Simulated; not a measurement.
# Calculated records

## Simulated STM of Fe(110)-(2x1)-P, hollow site

The cell holds 9 atoms: 8 Fe and 1 P. Its edges and angles: a = 4.971 Å, b = 2.485 Å, c = 25.097 Å, α = 90.0°, β = 90.0°, γ = 70.5°. Vacuum lies along c.

| Item | Value |
| --- | --- |
| method | plane-wave DFT, PBE-D3(BJ), built-in PAW; Tersoff-Hamann images (and 1 further level or step) |
| program | unnamed code |
| settings of one run | cutoff 420 eV, 14×26×1 k-mesh, Fermi-Dirac occupations, smearing width 0.05 eV, collinear spin, surface Fe(110)-(2x1)-P, hollow site, biases (-0.2, -0.7, -1.5, 0.2, 0.7, 1.5) V, heights (3, 4.5) Å, starting moments 2.5 2.5 2.5 2.5 2.5 2.5 2.5 2.5 0 μB |
| cost | 4 runs, 18 min in all on 4 threads of AMD EPYC 9R14 (Zen 4), shared host (the runs of this entry) |
| notes | The run is spin-polarised, with a total moment of 19.14 μB a cell (absolute 20.21). The program’s warnings: moment headroom below auto, published levels not confirmed and xc potential rough in thin density. The in-plane cell was held at the value typed in, not relaxed. |
| work function | 5.10 eV |
| filled states, sample bias -0.2 V, setpoint the mean density at 3 Å | corrugation 0.89 Å, highest over P |
| filled states, sample bias -0.2 V, setpoint the mean density at 4.5 Å | corrugation 0.43 Å, highest over P |
| filled states, sample bias -0.7 V, setpoint the mean density at 3 Å | corrugation 0.87 Å, highest over P |
| filled states, sample bias -0.7 V, setpoint the mean density at 4.5 Å | corrugation 0.42 Å, highest over P |
| filled states, sample bias -1.5 V, setpoint the mean density at 3 Å | corrugation 0.96 Å, highest over P |
| filled states, sample bias -1.5 V, setpoint the mean density at 4.5 Å | corrugation 0.44 Å, highest over P |
| empty states, sample bias +0.2 V, setpoint the mean density at 3 Å | corrugation 0.88 Å, highest over P |
| empty states, sample bias +0.2 V, setpoint the mean density at 4.5 Å | corrugation 0.37 Å, highest over P |
| empty states, sample bias +0.7 V, setpoint the mean density at 3 Å | corrugation 0.88 Å, highest over P |
| empty states, sample bias +0.7 V, setpoint the mean density at 4.5 Å | corrugation 0.40 Å, highest over P |
| empty states, sample bias +1.5 V, setpoint the mean density at 3 Å | corrugation 0.84 Å, highest over P |
| empty states, sample bias +1.5 V, setpoint the mean density at 4.5 Å | corrugation 0.39 Å, highest over P |

The bright spots lie over P in the filled states and over P in the empty states, with corrugations from 0.37 to 0.96 Å. Between 3 and 5 Å the density falls as exp(−2κz) with κ from 1.18 to 1.37 Å⁻¹, so the current drops by a factor of 11 to 16 per ångström.

[Hosts, paths, dates, database ids (printed as entryN), source tags and the programs' standing remarks are cut or masked in the printed files.]
